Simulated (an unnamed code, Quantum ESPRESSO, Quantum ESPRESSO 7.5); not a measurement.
## Ga2S2, 1 layer in a field-effect set-up

Wanted: induced charge and band edges of Ga2S2, 1 layer beside a charged plate.

Method: plane-wave DFT, PBE, GBRV ultrasoft pseudopotentials (geometry by the unnamed code with PAW datasets; geometry under PBE), in Quantum ESPRESSO 7.5.

## (1) Set-up

The cell holds 4 atoms: 2 S and 2 Ga. Its edges and angles: a = 3.588 Å, b = 3.588 Å, c = 26.439 Å, α = 90.0°, β = 90.0°, γ = 120.0°. It derives from Ga2S2. Vacuum lies along c.

Coordinates:

```cif
data_structure
_symmetry_space_group_name_H-M 'P 1'
_symmetry_Int_Tables_number 1
_cell_length_a 3.5880
_cell_length_b 3.5880
_cell_length_c 26.4388
_cell_angle_alpha 90.000
_cell_angle_beta 90.000
_cell_angle_gamma 120.000
_cell_volume 294.77
loop_
_atom_site_label
_atom_site_type_symbol
_atom_site_fract_x
_atom_site_fract_y
_atom_site_fract_z
_atom_site_occupancy
S1 S 0.33333 0.66667 0.41606 1
Ga2 Ga 0.00000 0.00000 0.45386 1
Ga3 Ga 0.00000 0.00000 0.54614 1
S4 S 0.33333 0.66667 0.58394 1
```

## (2) Relaxation with the unnamed code

The geometry comes first, from a plane-wave PAW code, so that the later runs on this slab share one structure.

Input file input.yaml:

```yaml
crystal:
  lattice:
    - [3.588, 0.0, 0.0]
    - [-1.794, 3.1072991488, 0.0]
    - [0.0, 0.0, 26.4387516104]
  atoms:
    - { symbol: S, position: [0.3333333333, 0.6666666667, 0.4160559531] }
    - { symbol: Ga, position: [0.0, 0.0, 0.4538556125] }
    - { symbol: Ga, position: [0.0, 0.0, 0.5461443875] }
    - { symbol: S, position: [0.3333333333, 0.6666666667, 0.5839440469] }
kpoints:
  mp_grid: { grid: [12, 12, 1] }
hamiltonian:
  xc: pbe
scf:
  occupations: { method: fermi_dirac, width: 0.05 }
  convergence: { dr2_threshold: 1.0e-08 }
efield:
  axis: 3
  dipole_correction: true
  ramp_position: 0.97
  ramp_width: 0.04
relax:
  f_tol: 0.01
  cell: { fix: [c, alpha, beta] }
output:
  write_potential: true
  write_density: true
  volumetric_format: npy
```

Command:

```console
dft run input.yaml --threads 4 --pin off --max-ram 8192MiB --backend cpu --events-out ev --progress --plain --runs-dir out
```

Numbers of over 12 decimals in the logs are rounded to 6 here.

Output:

```text
Warning: relax.cell: scf.convergence.dr2_threshold = 1e-8 eV is looser than the 4e-10 eV advised for a relaxation that steers and ends on the stress (1e-10 eV for each atom of the cell: 4). What an SCF threshold leaves in a stress goes as its square root, and in the free energy as the threshold itself, and one threshold admits the most on a small cell: [figures from the program's tests cut] Set scf.convergence.dr2_threshold to 4e-10 eV or tighter. The threshold is an SCF's pass mark: one that does not reach it within its budget of iterations ends unconverged, or closes short of it on a stop that the run arms, and scf.convergence.dr2_threshold's page says what that costs each kind of run
Engine: dft, aarch64-unknown-linux-gnu
Pseudopotentials: kind: paw
Pseudopotential: S, paw, valence charge 6, recommended cutoff 420 eV (normal), S.paw
Pseudopotential: Ga, paw, valence charge 13, recommended cutoff 420 eV (normal), Ga.paw
Functional definition: PBE
  parameter kappa = 0.804
  parameter beta = 0.066725
  exchange = pbe_x(kappa = kappa, mu = beta*pi^2/3)
  correlation = pbe_c(beta = beta)
Crystal: 4 atoms, lattice volume = 294.765 Å³
Basis set: ecut = 420 eV, 5663 PW (Γ), exchange–correlation on 48×48×360 points (8 copies of the dense FFT grid, shifted against one another)
Bands: 23, of which v1, the nominal top of the filled ones, is band 19 counted from 1 (18 counted from 0)
Symmetry: 6 space group operations
k-points: 19 of 144 (time reversal used)
Non-local potential: S, projectors of the file, l = 0: 2, l = 1: 2, l = 2: 2
Non-local potential: Ga, projectors of the file, l = 0: 2, l = 1: 2, l = 2: 3, l = 3: 1
PAW form: soft (Blöchl's): semilocal exchange-correlation on the pseudo side does not see the compensation charge
PAW one-centre angular grid: S, 110 points (default); XC on 64 Gauss nodes
PAW one-centre angular grid: Ga, 590 points (default); XC on 64 Gauss nodes
Initial density: superposition of atomic densities (neutral atoms: chi_scale 0, normalization atom), corrected by the library's trained network
Initial wavefunctions: pseudopotential atomic-orbital guess
Functional: x = pbe(κ = 0.804, μ = 0.219515), c = pbe(β = 0.066725)
SCF iter   1: F=—  HF=-9372.686634 eV  |F-HF|=—  |Δ(HF+E_count)|=         —  Δρ=1.06e-3  dr2=5.25e-3  ethr=1.77e-3  p=0.000 e·Å  D=5.13e-6 V/Å  ΔV_dip=-0.00 eV  dr2_dipole=7.89e-11  V_vac-E_F(+/−)=4.83/4.83 eV  ⟨swp⟩=8.2  Hψ=2525  notcnv=0
efield: sawtooth ramp at fractional position 0.9700 (set: `efield.ramp_position`, or a place that a band, a saddle search or an elastic batch's reference lends), width 0.0400; the density the first Hamiltonian is built on has a dipole p = 0.000 e·Å; the dipole correction subtracts the counter field D = 5.13e-6 V/Å, which shifts the + side's vacuum level by -0.00 eV against the − side's; the planar-averaged density in the ramp window peaks in size at 6.9e-6 e/Å³
preconditioner: auto → none  [insulator: Δε(μ)=2.273 eV  Ē_g=14.325 eV  σ=0.050 eV  W_gap=1.00  n_scr=16 (ndim 8)  ℏωp=13.3 eV  f_vac=0.697  D(μ)=0.00/eV (n_scr^D=0)  ε∞_Penn≈1.9]
SCF iter   2: F=—  HF=-9372.686781 eV  |F-HF|=—  |Δ(HF+E_count)|=   1.47e-4  Δρ=5.46e-4  dr2=3.75e-3  ethr=1.38e-5  p=0.000 e·Å  D=2.12e-7 V/Å  ΔV_dip=-0.00 eV  dr2_dipole=1.57e-9  V_vac-E_F(+/−)=4.76/4.76 eV  ⟨swp⟩=2.2  Hψ=959  notcnv=0
SCF iter   3: F=—  HF=-9372.686241 eV  |F-HF|=—  |Δ(HF+E_count)|=   5.41e-4  Δρ=3.00e-4  dr2=3.14e-4  ethr=9.88e-6  p=0.000 e·Å  D=1.17e-5 V/Å  ΔV_dip=-0.00 eV  dr2_dipole=2.15e-9  V_vac-E_F(+/−)=4.81/4.81 eV  ⟨swp⟩=2.1  Hψ=560  notcnv=0
SCF iter   4: F=—  HF=-9372.686709 eV  |F-HF|=—  |Δ(HF+E_count)|=   4.68e-4  Δρ=1.15e-4  dr2=2.35e-5  ethr=8.25e-7  p=-0.000 e·Å  D=-1.24e-5 V/Å  ΔV_dip=0.00 eV  dr2_dipole=1.16e-8  V_vac-E_F(+/−)=4.79/4.79 eV  ⟨swp⟩=2.4  Hψ=667  notcnv=0
SCF iter   5: F=—  HF=-9372.686963 eV  |F-HF|=—  |Δ(HF+E_count)|=   2.54e-4  Δρ=3.34e-5  dr2=2.25e-6  ethr=6.19e-8  p=0.000 e·Å  D=5.51e-5 V/Å  ΔV_dip=-0.00 eV  dr2_dipole=1.24e-7  V_vac-E_F(+/−)=4.78/4.78 eV  ⟨swp⟩=2.5  Hψ=823  notcnv=0
SCF iter   6: F=—  HF=-9372.686992 eV  |F-HF|=—  |Δ(HF+E_count)|=   2.88e-5  Δρ=1.62e-5  dr2=6.41e-6  ethr=5.92e-9  p=-0.000 e·Å  D=-1.89e-4 V/Å  ΔV_dip=0.01 eV  dr2_dipole=1.77e-6  V_vac-E_F(+/−)=4.79/4.78 eV  ⟨swp⟩=2.4  Hψ=803  notcnv=0
SCF iter   7: F=—  HF=-9372.686991 eV  |F-HF|=—  |Δ(HF+E_count)|=   1.76e-7  Δρ=8.71e-6  dr2=1.39e-6  ethr=5.92e-9  p=0.000 e·Å  D=9.37e-5 V/Å  ΔV_dip=-0.00 eV  dr2_dipole=3.76e-7  V_vac-E_F(+/−)=4.78/4.78 eV  ⟨swp⟩=2.1  Hψ=530  notcnv=0
SCF iter   8: F=—  HF=-9372.686991 eV  |F-HF|=—  |Δ(HF+E_count)|=   9.47e-8  Δρ=3.19e-6  dr2=1.02e-7  ethr=3.66e-9  p=0.000 e·Å  D=2.69e-5 V/Å  ΔV_dip=-0.00 eV  dr2_dipole=2.51e-8  V_vac-E_F(+/−)=4.78/4.78 eV  ⟨swp⟩=1.8  Hψ=454  notcnv=0
SCF iter   9: F=-9372.686991 eV  HF=-9372.686991 eV  |F-HF|=6.73e-10  |Δ(HF+E_count)|=   1.34e-8  Δρ=6.02e-7  dr2=1.81e-9  ethr=2.63e-11  p=0.000 e·Å  D=6.47e-6 V/Å  ΔV_dip=-0.00 eV  dr2_dipole=3.25e-10  V_vac-E_F(+/−)=4.78/4.78 eV  ⟨swp⟩=7.7  Hψ=3262  notcnv=0
SCF 1 converged in 9 iterations: F = -9372.686991 eV  dr2 = 1.81e-9
  greatest PAW one-centre occupation: 0.994 electrons in one spin orbital (limit 2), on the Ga atom at site 1 (counted from 0), in its partial waves of l = 2
relax step   1: F+E_penalty+E_count = -9372.68699141 eV  Δ(F+E_penalty+E_count) = +0.000e0 eV  max|allowed force component| = 9.173e-1 eV/Å  Δτ_max = 0.0000 Å  P = +1.385 GPa  Ω = 294.765 Å³  fix = [c, alpha, beta]  reactions: c +1.350 GPa  (9 SCF iters, accepted)
Crystal: 4 atoms, lattice volume = 294.918 Å³
Initial density: handed on by an earlier stage of this run
Initial wavefunctions: those handed on with the density
iter 1 solved again at ethr=1.12e-4 eV; its pass at ethr=3.10e-3 eV (dr2=4.27e-2 eV) is discarded
SCF iter   1: F=—  HF=-9372.791964 eV  |F-HF|=—  |Δ(HF+E_count)|=         —  Δρ=2.83e-3  dr2=3.95e-2  ethr=1.12e-4  p=0.000 e·Å  D=5.18e-6 V/Å  ΔV_dip=-0.00 eV  dr2_dipole=5.18e-10  V_vac-E_F(+/−)=4.86/4.86 eV  ⟨swp⟩=1.6  Hψ=2646  notcnv=0
efield: sawtooth ramp at fractional position 0.9700 (set: `efield.ramp_position`, or a place that a band, a saddle search or an elastic batch's reference lends), width 0.0400; the density the first Hamiltonian is built on has a dipole p = 0.000 e·Å; the dipole correction subtracts the counter field D = 5.18e-6 V/Å, which shifts the + side's vacuum level by -0.00 eV against the − side's; the planar-averaged density in the ramp window peaks in size at 5.0e-6 e/Å³
[...]
SCF 3 converged in 8 iterations: F = -9372.794026 eV  dr2 = 7.05e-9
  greatest PAW one-centre occupation: 0.995 electrons in one spin orbital (limit 2), on the Ga atom at site 1 (counted from 0), in its partial waves of l = 2
relax step   3: F+E_penalty+E_count = -9372.79402599 eV  Δ(F+E_penalty+E_count) = -1.031e-2 eV  max|allowed force component| = 2.069e-2 eV/Å  Δτ_max = 0.0008 Å  P = +0.097 GPa  Ω = 299.694 Å³  energy of the carried Pulay correction = -2.954e-4 eV  fix = [c, alpha, beta]  reactions: c +0.020 GPa  (8 SCF iters, accepted)
[...]
relax step   4: F+E_penalty+E_count = -9372.79464140 eV  Δ(F+E_penalty+E_count) = -6.154e-4 eV  max|allowed force component| = 1.404e-3 eV/Å  Δτ_max = 0.0030 Å  P = +0.005 GPa  Ω = 301.462 Å³  energy of the carried Pulay correction = -4.002e-4 eV  fix = [c, alpha, beta]  reactions: c +0.003 GPa  (7 SCF iters, accepted)
Basis set: ecut = 420 eV, 5825 PW (Γ), exchange–correlation on 50×50×360 points (8 copies of the dense FFT grid, shifted against one another)
Initial wavefunctions: pseudopotential atomic-orbital guess (no wavefunctions were taken with the density)
iter 1 solved again at ethr=7.51e-8 eV; its pass at ethr=3.10e-3 eV (dr2=2.85e-5 eV) is discarded
SCF iter   1: F=—  HF=-9372.789920 eV  |F-HF|=—  |Δ(HF+E_count)|=         —  Δρ=1.93e-4  dr2=2.56e-6  ethr=7.51e-8  p=0.000 e·Å  D=1.87e-6 V/Å  ΔV_dip=-0.00 eV  dr2_dipole=3.01e-11  V_vac-E_F(+/−)=4.99/4.99 eV  ⟨swp⟩=4.1  Hψ=4049  notcnv=0
efield: sawtooth ramp at fractional position 0.9700 (set: `efield.ramp_position`, or a place that a band, a saddle search or an elastic batch's reference lends), width 0.0400; the density the first Hamiltonian is built on has a dipole p = 0.000 e·Å; the dipole correction subtracts the counter field D = 1.87e-6 V/Å, which shifts the + side's vacuum level by -0.00 eV against the − side's; the planar-averaged density in the ramp window peaks in size at 4.9e-6 e/Å³
preconditioner: auto → none  [insulator: Δε(μ)=2.367 eV  Ē_g=14.044 eV  σ=0.050 eV  W_gap=1.00  n_scr=16 (ndim 8)  ℏωp=13.2 eV  f_vac=0.691  D(μ)=0.00/eV (n_scr^D=0)  ε∞_Penn≈1.9]
SCF iter   2: F=—  HF=-9372.793263 eV  |F-HF|=—  |Δ(HF+E_count)|=   3.34e-3  Δρ=9.68e-5  dr2=9.53e-7  ethr=6.73e-9  p=-0.000 e·Å  D=-1.14e-6 V/Å  ΔV_dip=0.00 eV  dr2_dipole=3.10e-10  V_vac-E_F(+/−)=4.99/4.99 eV  ⟨swp⟩=3.8  Hψ=962  notcnv=0
SCF iter   3: F=—  HF=-9372.794838 eV  |F-HF|=—  |Δ(HF+E_count)|=   1.57e-3  Δρ=2.42e-5  dr2=2.59e-6  ethr=2.51e-9  p=0.000 e·Å  D=1.63e-5 V/Å  ΔV_dip=-0.00 eV  dr2_dipole=1.30e-8  V_vac-E_F(+/−)=4.98/4.98 eV  ⟨swp⟩=3.0  Hψ=840  notcnv=0  recentre
SCF iter   4: F=—  HF=-9372.794991 eV  |F-HF|=—  |Δ(HF+E_count)|=   1.53e-4  Δρ=6.49e-6  dr2=4.71e-8  ethr=2.51e-9  p=-0.000 e·Å  D=-1.20e-5 V/Å  ΔV_dip=0.00 eV  dr2_dipole=1.00e-8  V_vac-E_F(+/−)=4.99/4.98 eV  ⟨swp⟩=3.3  Hψ=888  notcnv=0
SCF iter   5: F=—  HF=-9372.795017 eV  |F-HF|=—  |Δ(HF+E_count)|=   2.66e-5  Δρ=2.59e-6  dr2=1.37e-7  ethr=1.24e-10  p=0.000 e·Å  D=2.74e-5 V/Å  ΔV_dip=-0.00 eV  dr2_dipole=3.91e-8  V_vac-E_F(+/−)=4.98/4.99 eV  ⟨swp⟩=3.2  Hψ=782  notcnv=0
SCF iter   6: F=-9372.795021 eV  HF=-9372.795021 eV  |F-HF|=6.97e-7  |Δ(HF+E_count)|=   3.36e-6  Δρ=6.34e-7  dr2=1.35e-9  ethr=2.63e-11  p=-0.000 e·Å  D=-3.90e-7 V/Å  ΔV_dip=0.00 eV  dr2_dipole=1.50e-10  V_vac-E_F(+/−)=4.98/4.98 eV  ⟨swp⟩=8.3  Hψ=3286  notcnv=0
SCF 5 converged in 6 iterations: F = -9372.795021 eV  dr2 = 1.35e-9
relax step   5: F+E_penalty+E_count = -9372.79502147 eV  Δ(F+E_penalty+E_count) = -3.801e-4 eV  max|allowed force component| = 1.329e-3 eV/Å  Δτ_max = 0.0000 Å  P = +0.005 GPa  Ω = 301.462 Å³  fix = [c, alpha, beta]  reactions: c +0.002 GPa  stress off target by 5.66e-3 GPa on what of the cell is left free  SCF on the basis re-selected at this cell (its energy is not comparable with the rows above)  (6 SCF iters)
basis re-selected at this cell: Δ(F+E_penalty+E_count) = -3.801e-4 eV, ΔP = -0.001 GPa vs the last step (what re-selecting the basis moved, of the pressure what is left beyond the Pulay correction that the steps carried, after the strain that the cell walked since its last selection, with what the two solves' SCF thresholds leave and, on support functions, any second-order correction that the steps lacked; it is no measure of the basis error at this ecutwfc). The dense FFT grid was sized anew with the basis: this SCF ran on 25×25×180 points, the steps before it on 24×24×180, so part of this shift can come from that change (see relax.cell in the input reference). [rest of the remark cut]
WARN: The input density's exchange-correlation potential varies sharply where the density is thin. Do not read a vacuum level from v_tot or v_xc, or from such a field of the output density. On a cell that repeats whose density bears no net charge and no dipole along the vacuum's axis use v_es (v_loc + v_h of the components); under efield.dipole_correction with no amplitude use v_es + v_field, which holds any external [...]
SCF converged after 6 iterations
Free energy (F): -9372.795021 eV
Harris-Foulkes:  -9372.795021 eV  (|F-HF|=6.97e-7)
Internal energy: -9372.795021 eV  (E = F + TS)
E sigma→0 (E₀):  -9372.795021 eV
Fermi energy:    -1.574174 eV
Dipole field:    D = 0.000013 V/Å  (p = 0.000022 e·Å, saw-weighted, corrected)
Work function:   Φ+ = 4.9847 eV   Φ− = 4.9850 eV
Levels:          The Fermi level and band energies are counted from a zero that moves with the ramp; work functions are not
--- Per-component energies (eV) ---
  E_band       = -479.110478
  E_kinetic    = 442.664204
  E_local      = -34671.395845  (includes V_loc(G=0)·N_el)
  E_nonlocal   = 907.639056
  E_hartree    = 16982.669360
  E_xc         = -330.957850
  E_vxc        = -288.887549  (∫ρ·V_xc dr)
  E_paw        = -5179.513010  (= ΣΔE_a)
  E_vpaw       = -834.472125  (= ΣTr[D̂ρ^β])
  E_aug_tail   = -0.000203  (compensation charges beyond the density's cutoff)
  E_efield     = 0.000000  (sawtooth field / dipole correction)
  E_vefield    = -0.000131  (∫n·V_field dr)
  E_ewald      = 12476.099268
  E_smearing   = -0.000000  (= −TS)
  E_closure    = -0.000000  (closes the sum)
  Σ components = -9372.795021   (vs F -9372.795021, Δ=0.00e0)
--- Forces (eV/Å), atoms counted from 1 ---
  atom   1  S      0.00000000    -0.00000000    -0.00132994
  atom   2  Ga     0.00000000     0.00000000     0.00067698
  atom   3  Ga     0.00000000     0.00000000    -0.00054499
  atom   4  S      0.00000000    -0.00000000     0.00119361
  max |Σ_I F_I| component: 4.35e-6 eV/Å
--- Stress (GPa, compression-positive) ---
        0.005660       0.000000       0.000000
        0.000000       0.005660       0.000000
        0.000000       0.000000       0.002362
  P = ⅓ Tr σ = 0.0046 GPa (0.046 kbar)
--- Band table (eV; the first three rows and the last of 19) ---
  k-point 0: bands = [... 15 lower, -3.7417, -3.6459, -3.6459, -2.9287, -0.4548, 0.6418, 2.4270, 2.4270]
  k-point 1: bands = [... 15 lower, -4.1098, -3.8495, -3.7414, -2.8592, -0.0565, 1.0158, 2.0984, 2.5591]
  k-point 2: bands = [... 15 lower, -4.8655, -4.1195, -3.9832, -2.8275, 0.5026, 0.9641, 2.2757, 2.8413]
  k-point 18: bands = [... 15 lower, -6.5283, -4.9976, -4.3812, -4.1716, -0.0558, 0.9364, 2.1401, 2.9711]
--- Relaxed structure (4 steps of the walk, 4 accepted, 1 SCFs on fresh bases) ---
  F+E_penalty+E_count = -9372.79502147 eV   max|allowed force component| = 1.329e-3 eV/Å   (the final SCF, on the basis selected at the relaxed cell)
  cell:  # Å, volume = 301.4618 Å³
    - [3.628527, 1.4997998236799435e-18, 0]
    - [-1.814263, 3.142397, 0]
    - [0, 0, 26.4387516104]
  atoms:
    - { symbol: S, position: [0.333333, 0.666667, 0.412287] }
    - { symbol: Ga, position: [-4.832520079690635e-19, -3.7007434155248937e-17, 0.453265] }
    - { symbol: Ga, position: [4.830428522760043e-19, -3.7007434155248937e-17, 0.546735] }
    - { symbol: S, position: [0.333333, 0.666667, 0.587713] }
```

The job ended after 13 s (4 threads of Arm Neoverse V2, shared host; peak memory 0.58 GiB; 50 s of CPU time).

Relaxation path:

| step | energy less that of the first step (eV) | largest force component (eV/Å) | pressure (GPa) | volume (Å³) |
| --- | --- | --- | --- | --- |
| 1 | 0.0000 | 0.9173 | 1.38 | 294.77 |
| 2 | -0.0967 | 0.1548 | 0.43 | 294.92 |
| 3 | -0.1070 | 0.0207 | 0.10 | 299.69 |
| 4 | -0.1076 | 0.0014 | 0.01 | 301.46 |
| 5* | -0.1080 | 0.0013 | 0.00 | 301.46 |

Relaxation steps marked * repeat the geometry before them on a plane-wave basis chosen anew for their cell, so energy and pressure can jump there.

| cell as run | before | after | change |
| --- | --- | --- | --- |
| a (Å) | 3.588 | 3.629 | +1.1 % |
| b (Å) | 3.588 | 3.629 | +1.1 % |

The atoms that moved most (Å, along periodic axes as changes of fractional coordinates times the final cell, across vacuum about the mean position):

| atom | dx | dy | dz | length |
| --- | --- | --- | --- | --- |
| S4 | 0.000 | 0.000 | 0.100 | 0.100 |
| S1 | 0.000 | 0.000 | -0.100 | 0.100 |
| Ga2 | 0.000 | 0.000 | -0.016 | 0.016 |
| Ga3 | 0.000 | 0.000 | 0.016 | 0.016 |

The relaxed structure:

```cif
data_structure
_symmetry_space_group_name_H-M 'P 1'
_symmetry_Int_Tables_number 1
_cell_length_a 3.6285
_cell_length_b 3.6285
_cell_length_c 26.4388
_cell_angle_alpha 90.000
_cell_angle_beta 90.000
_cell_angle_gamma 120.000
_cell_volume 301.46
loop_
_atom_site_label
_atom_site_type_symbol
_atom_site_fract_x
_atom_site_fract_y
_atom_site_fract_z
_atom_site_occupancy
S1 S 0.33333 0.66667 0.41229 1
Ga2 Ga 0.00000 0.00000 0.45326 1
Ga3 Ga 0.00000 0.00000 0.54673 1
S4 S 0.33333 0.66667 0.58771 1
```

Numbers from this step:

```
free energy                                                      : -9372.7950 eV
Fermi energy                                                     : -1.574 eV
gap by band count                                                : 2.367 eV
symmetry operations                                              : 6
dipole along the normal                                          : 2.17e-5 e·Å
vacuum level at the upper face over a Fermi level inside the gap : 4.985 eV
vacuum level at the lower face over a Fermi level inside the gap : 4.985 eV
```

(Continued in part 2 of 8.)

[Logs are printed without paths, hosts, clocks, repeated set-up lines and the standing remarks that a program may print on its own settings, such as how far it seeks lower states.]

[Hosts, paths, dates, database ids (printed as entryN), source tags and the programs' standing remarks are cut or masked in the printed files.]

[Maps of the electrostatic potential energy from the unnamed code leave out the sawtooth potential of an applied field or a dipole correction, so their vacuum need not be flat; planar profiles and work functions include it.]
